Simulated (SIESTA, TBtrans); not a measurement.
# Transport through 9 atomic layers of AlAs(001), As-terminated, between Pd(100) leads (relaxed at zero bias, lead layers held), part 3 of 3

A study of how the conductance of 9 atomic layers of AlAs(001), As-terminated, between Pd(100) leads (relaxed at zero bias, lead layers held) changes with the level of theory. The current runs along the third cell vector; the first and last atoms are layers of the leads.

SIESTA 5.4.2 and TBtrans 5.4.2; PBE, numerical atomic orbitals (DZP), PseudoDojo norm-conserving files converted to PSML; other levels are named step by step (the session's first sound run).

So far, conductance (G₀): step 5 (transmission at zero bias, case PBE, DZP, periodic) 0.0354. Also open channels of the lead: step 5 3.16.

In doubt: a PseudoDojo file used here is known to give poor structures and forces (steps 6, 7), which bears on pressures, cells, forces and phonons.

**6. The junction at zero bias, case basis SZP**

This step: PBE, numerical atomic orbitals (SZP), PseudoDojo norm-conserving files converted to PSML; periodic run of the junction (SIESTA 5.4.2).

Changed here: basis SZP. A smaller basis is cheaper as a rule and a larger one more complete; the conductance shows what that is worth. The electrode was run again at this level first.

DEV.fdf

```
SystemLabel DEV
NumberOfAtoms 35
NumberOfSpecies 3
%block ChemicalSpeciesLabel
  1 46 Pd
  2 33 As
  3 13 Al
%endblock ChemicalSpeciesLabel
LatticeConstant 1.0 Ang
%block LatticeVectors
  3.940000 0.000000 0.000000
  0.000000 3.940000 0.000000
  0.000000 0.000000 38.959142
%endblock LatticeVectors
AtomicCoordinatesFormat Ang
%block AtomicCoordinatesAndAtomicSpecies
  0.000000 0.000000 0.985000 1
  1.970000 1.970000 0.985000 1
  1.970000 0.000000 2.955000 1
  0.000000 1.970000 2.955000 1
  0.000000 0.000000 4.925000 1
  1.970000 1.970000 4.925000 1
  1.970000 0.000000 6.895000 1
  0.000000 1.970000 6.895000 1
  0.000000 0.000000 8.900813 1
  1.970000 1.970000 8.850504 1
  1.970000 -0.000000 10.827484 1
  -0.000000 1.970000 10.944437 1
  -0.000000 -0.000000 12.529691 2
  1.970000 0.000000 14.072816 3
  1.970000 1.970000 15.550416 2
  0.000000 1.970000 17.026942 3
  0.000000 0.000000 18.495104 2
  1.970000 0.000000 19.962872 3
  1.970000 1.970000 21.439522 2
  -0.000000 1.970000 22.916823 3
  0.000000 -0.000000 24.461379 2
  1.970000 0.000000 26.043958 1
  0.000000 1.970000 26.161604 1
  -0.000000 -0.000000 28.088585 1
  1.970000 1.970000 28.137989 1
  1.970000 0.000000 30.101113 1
  0.000000 1.970000 30.088648 1
  0.000000 0.000000 32.064142 1
  1.970000 1.970000 32.064142 1
  1.970000 0.000000 34.034142 1
  0.000000 1.970000 34.034142 1
  0.000000 0.000000 36.004142 1
  1.970000 1.970000 36.004142 1
  1.970000 0.000000 37.974142 1
  0.000000 1.970000 37.974142 1
%endblock AtomicCoordinatesAndAtomicSpecies
XC.Functional GGA
XC.Authors PBE
PAO.BasisSize SZP
PAO.EnergyShift 0.01 Ry
PAO.SplitNorm 0.15
Mesh.Cutoff 300 Ry
ElectronicTemperature 300 K
Spin non-polarized
MaxSCFIterations 200
SCF.MustConverge true
SCF.DM.Tolerance 0.0001
SCF.H.Tolerance 0.001 eV
SCF.Mixer.Method Pulay
SCF.Mixer.Weight 0.05
SCF.Mixer.History 10
WriteMullikenPop 1
%block kgrid.MonkhorstPack
  8 0 0 0.0
  0 8 0 0.0
  0 0 2 0.0
%endblock kgrid.MonkhorstPack
%block TS.Elecs
  Left
  Right
%endblock TS.Elecs
%block TS.Elec.Left
  HS ELEC.TSHS
  DM-init bulk
  chemical-potential Left
  semi-inf-direction -A3
  electrode-position 1
  bulk true
  Eta 0.0001 eV
  Out-of-core true
  tbt.Out-of-core false
%endblock TS.Elec.Left
%block TS.Elec.Right
  HS ELEC.TSHS
  DM-init bulk
  chemical-potential Right
  semi-inf-direction +A3
  electrode-position end -1
  bulk true
  Eta 0.0001 eV
  Out-of-core true
  tbt.Out-of-core false
%endblock TS.Elec.Right
%block TS.ChemPots
  Left
  Right
%endblock TS.ChemPots
%block TS.ChemPot.Left
  mu V/2
  contour.eq
    begin
      C-Left
      T-Left
    end
%endblock TS.ChemPot.Left
%block TS.Contour.C-Left
  part circle
  from -110.0 eV + V/2 to -10 kT + V/2
  points 40
  method g-legendre
%endblock TS.Contour.C-Left
%block TS.Contour.T-Left
  part tail
  from prev to inf
  points 10
  method g-fermi
%endblock TS.Contour.T-Left
%block TS.ChemPot.Right
  mu -V/2
  contour.eq
    begin
      C-Right
      T-Right
    end
%endblock TS.ChemPot.Right
%block TS.Contour.C-Right
  part circle
  from -110.0 eV - V/2 to -10 kT - V/2
  points 40
  method g-legendre
%endblock TS.Contour.C-Right
%block TS.Contour.T-Right
  part tail
  from prev to inf
  points 10
  method g-fermi
%endblock TS.Contour.T-Right
TS.Elecs.Neglect.Principal true
TS.Contours.Eq.Pole 2.5 eV
%block TS.Contours.nEq
  neq
%endblock TS.Contours.nEq
%block TS.Contour.nEq.neq
  part line
  from -|V|/2 - 5 kT to |V|/2 + 5 kT
  delta 0.02 eV
  method mid-rule
%endblock TS.Contour.nEq.neq
Diag.ParallelOverK true
SaveElectrostaticPotential true
DM.UseSaveDM true
SolutionMethod diagon
TS.HS.Save true
```

Started as:

```
$ OMP_NUM_THREADS=1 mpirun -n 4 siesta DEV.fdf > szp.scf0.out
```

What it wrote:

```text
[...]
initatomlists: Number of atoms, orbitals, and projectors:     35   444   630
siesta: k-grid: Number of k-points = 77
Attempting to read DM from file... Failed...
InitMesh: MESH = 48 x 48 x 432 = 995328
[...]
iscf     Eharris(eV)        E_KS(eV)     FreeEng(eV)     dDmax    Ef(eV) dHmax(eV)
[...]
scf:   33  -110501.324442  -110501.324446  -110501.462702  0.000022 -5.259580  0.001748
   scf:   34  -110501.324444  -110501.324445  -110501.462702  0.000008 -5.259569  0.001586
   scf:   35  -110501.324442  -110501.324443  -110501.462702  0.000015 -5.259535  0.001529
   scf:   36  -110501.324441  -110501.324442  -110501.462702  0.000013 -5.259495  0.000988
[...]
SCF Convergence by DM+H criterion
max |DM_out - DM_in|         :     0.0000134583
max |H_out - H_in|      (eV) :     0.0009878676
SCF cycle converged after 36 iterations
siesta:         Total = -110501.324442
siesta:         Fermi =      -5.259495
Job completed
```

Elapsed: 9.9 min, on 4 MPI ranks of Intel Xeon Platinum 8259CL at 2.50GHz (Skylake/Cascade Lake), shared host; peak memory 1.5 GiB.

Numbers from this step:

- free energy: -110501.4627 eV
- Fermi energy: -5.259 eV
- orbitals: 444
- lead step: 0.01649 eV

Counted from each run's Fermi level, the end layer's on-site energies lie 0.016 eV from those of the bulk electrode, a small step on average. The largest force on an atom between the electrode layers is 0.53 eV/Å.

**7. T(E) at 0 V, case basis SZP**

This step: PBE, numerical atomic orbitals (SZP), PseudoDojo norm-conserving files converted to PSML; Hamiltonian of the periodic cell between leads' self-energies (TBtrans 5.4.2).

TBT.fdf

```
TS.Voltage 0 eV
TBT.HS DEV.TSHS
%block TBT.k
  14 0 0 0.0
  0 14 0 0.0
  0 0 1 0.0
%endblock TBT.k
%block TBT.Contour.line
  from -1.02 eV to 1.02 eV
  delta 0.04 eV
  method mid-rule
%endblock TBT.Contour.line
TBT.T.Bulk true
TBT.DOS.Gf true
TBT.T.Eig 0
TBT.Elecs.Eta 0.0001 eV
%include DEV.fdf
```

Started as:

```
$ OMP_NUM_THREADS=1 mpirun -n 4 tbtrans TBT.fdf > szp.tbt0.out
```

What it wrote:

```text
[set-up: chosen lines alone; mixer, timer, moment and ruler lines and repeats of a warning are left out throughout]
                           *  WELCOME TO TBtrans  *
reinit: Reading from file TBT.fdf
reinit: System Label: DEV
tbt: Number of transport k-points = 100
tbt: Electronic temperature (reference)             =  300.0000 K
tbt: No applied bias
tbt:           >> Electrodes <<
tbt: >> Left
tbt:   Chemical shift                               =    0.000000 eV
tbt:   Electronic temperature                       =  300.000000 K
[...]
tbt:   Electronic temperature                       =  300.000000 K
tbt:   Electrode self-energy imaginary Eta          =  0.1000E-03 eV
ts:              >> TBtrans contour <<
 Left principal cell is perfect!
 Right principal cell is perfect!
Region (19): [A]-device
  [ 9 -- 27 ]
  [ 1 -- 8 ]
  [ 9 -- 14 ]
  [ 28 -- 35 ]
  [ 21 -- 27 ]
Region (3): [TRI] device region
tbt: [memory] sum of electrode and sparse: 9.432 MB
tbt: Estimated file size of DEV.TBT.nc: 8.705 MB
[...]
Currents (ensure entire Fermi function window):
Left -> Right, V [V] / I [A]:  0.00000     V /  0.00000     A
Left -> Right, V [V] / P [W]:  0.00000     V /  0.00000     W
```

Elapsed: 4.8 min, on 4 MPI ranks; peak memory 0.22 GiB.

This step gave:

- transmission at the Fermi level: 0.03515
- open channels of the lead: 3.078
- conductance: 0.03633 G₀
- conductance per area: 1.81e13 S/m²

One spin. Transmission against energy, zero at the Fermi level:

```tsv
energy (eV)	transmission
-1.000	0.0309
-0.920	0.0275
-0.880	0.0276
-0.800	0.0257
-0.720	0.0244
-0.640	0.0235
-0.600	0.0244
-0.520	0.0263
-0.440	0.0264
-0.360	0.0264
-0.320	0.0330
-0.240	0.0333
-0.200	0.0394
-0.160	0.0310
-0.120	0.0452
-0.080	0.0467
-0.040	0.0323
0.000	0.0351
0.040	0.0389
0.120	0.0318
0.160	0.0444
0.240	0.0204
0.320	0.0187
0.360	0.0164
0.440	0.0170
0.520	0.0174
0.600	0.0132
0.640	0.0183
0.720	0.0305
0.800	0.0214
0.880	0.0362
0.920	0.0285
1.000	0.0318
```

The conductance is 0.0363 G0, 2.7 % over that of the case PBE, DZP, periodic. Per area that is a resistance of 0.0551 Ω µm².

**8. The ladder of levels**

This step: transmission of one junction over levels of basis, functional and code, with cost (SIESTA post-processed).

The levels are set side by side. They share one geometry, unless a row names other leads, so they differ by the settings that each row names.

Times from shared hosts. Ladder, by row:

```tsv
level	program	T at E_F, sum over listed spins	conductance (G0)	r.m.s. of T(E) from the first row	core-minutes, all zero-bias steps
PBE, DZP, periodic	TBtrans	0.03559	0.03538	0	152
basis SZP	TBtrans	0.03515	0.03633	0.005061	61.47
```

1e-10 stands for smaller values and for energies where a level's lead has no channel. Transmission against energy, zero at the Fermi level:

```tsv
energy (eV)	PBE, DZP, periodic	basis SZP
-1.000	0.0302	0.0309
-0.920	0.0262	0.0275
-0.800	0.0210	0.0257
-0.720	0.0235	0.0244
-0.600	0.0239	0.0244
-0.520	0.0227	0.0263
-0.440	0.0221	0.0264
-0.320	0.0310	0.0330
-0.240	0.0307	0.0333
-0.200	0.0338	0.0394
-0.160	0.0310	0.0310
-0.120	0.0499	0.0452
-0.040	0.0328	0.0323
0.000	0.0356	0.0351
0.040	0.0345	0.0389
0.080	0.0379	0.0362
0.160	0.0389	0.0444
0.200	0.0441	0.0222
0.240	0.0232	0.0204
0.320	0.0201	0.0187
0.440	0.0230	0.0170
0.520	0.0167	0.0174
0.600	0.0170	0.0132
0.720	0.0361	0.0305
0.800	0.0289	0.0214
0.920	0.0363	0.0285
1.000	0.0383	0.0318
```

**9. What came out**

```json
{"conductance, PBE, DZP, periodic": "0.0354 G₀", "conductance, basis SZP": "0.0363 G₀", "largest force component left on a free atom in the relaxation shown, at its settings": "0.0826 eV/Å"}
```

In words: The conductance is 0.0354 G0 by PBE, DZP, periodic and spans 0.0354 (PBE, DZP, periodic) to 0.0363 G0 (basis SZP) over the 2 levels of the ladder counted here; side tests aren't counted. So the choice hardly matters here. In the case PBE, DZP, periodic the junction passes 1.1 % of what the lead's channels allow. Among rungs that give a conductance the cost spans 61 to 152 core-minutes on shared hosts, where costs within about 30 % count as alike and the number of cycles enters too; among the ladder's rungs the cheapest within 10 % of the conductance by PBE, DZP, periodic is basis SZP, a match at the Fermi level that need not hold over the whole curve. In the case basis SZP T(E) doesn't run one way near the Fermi level; it lies from 0.032 to 0.047 within 0.08 eV. The transverse mesh and the energy step were not refined, so the conductance is not shown to be converged. The barrier is strained to the lead's lattice, with one termination and registry; semilocal functionals give it too small a gap. Of the session's 8 records, 1 is not shown: repeated electrode runs and relaxations, cycles of the same form as earlier ones, some side tests of settings, or summaries that rest on unsound runs.

[Logs are printed without paths, hosts, clocks, repeated set-up lines and the standing remarks that a program may print on its own settings, such as how far it seeks lower states.]

[Hosts, paths, dates, database ids (printed as entryN), source tags and the programs' standing remarks are cut or masked in the printed files.]

[The hand estimate by Mott's formula is printed only where it lies within 25 % of the full integral.]
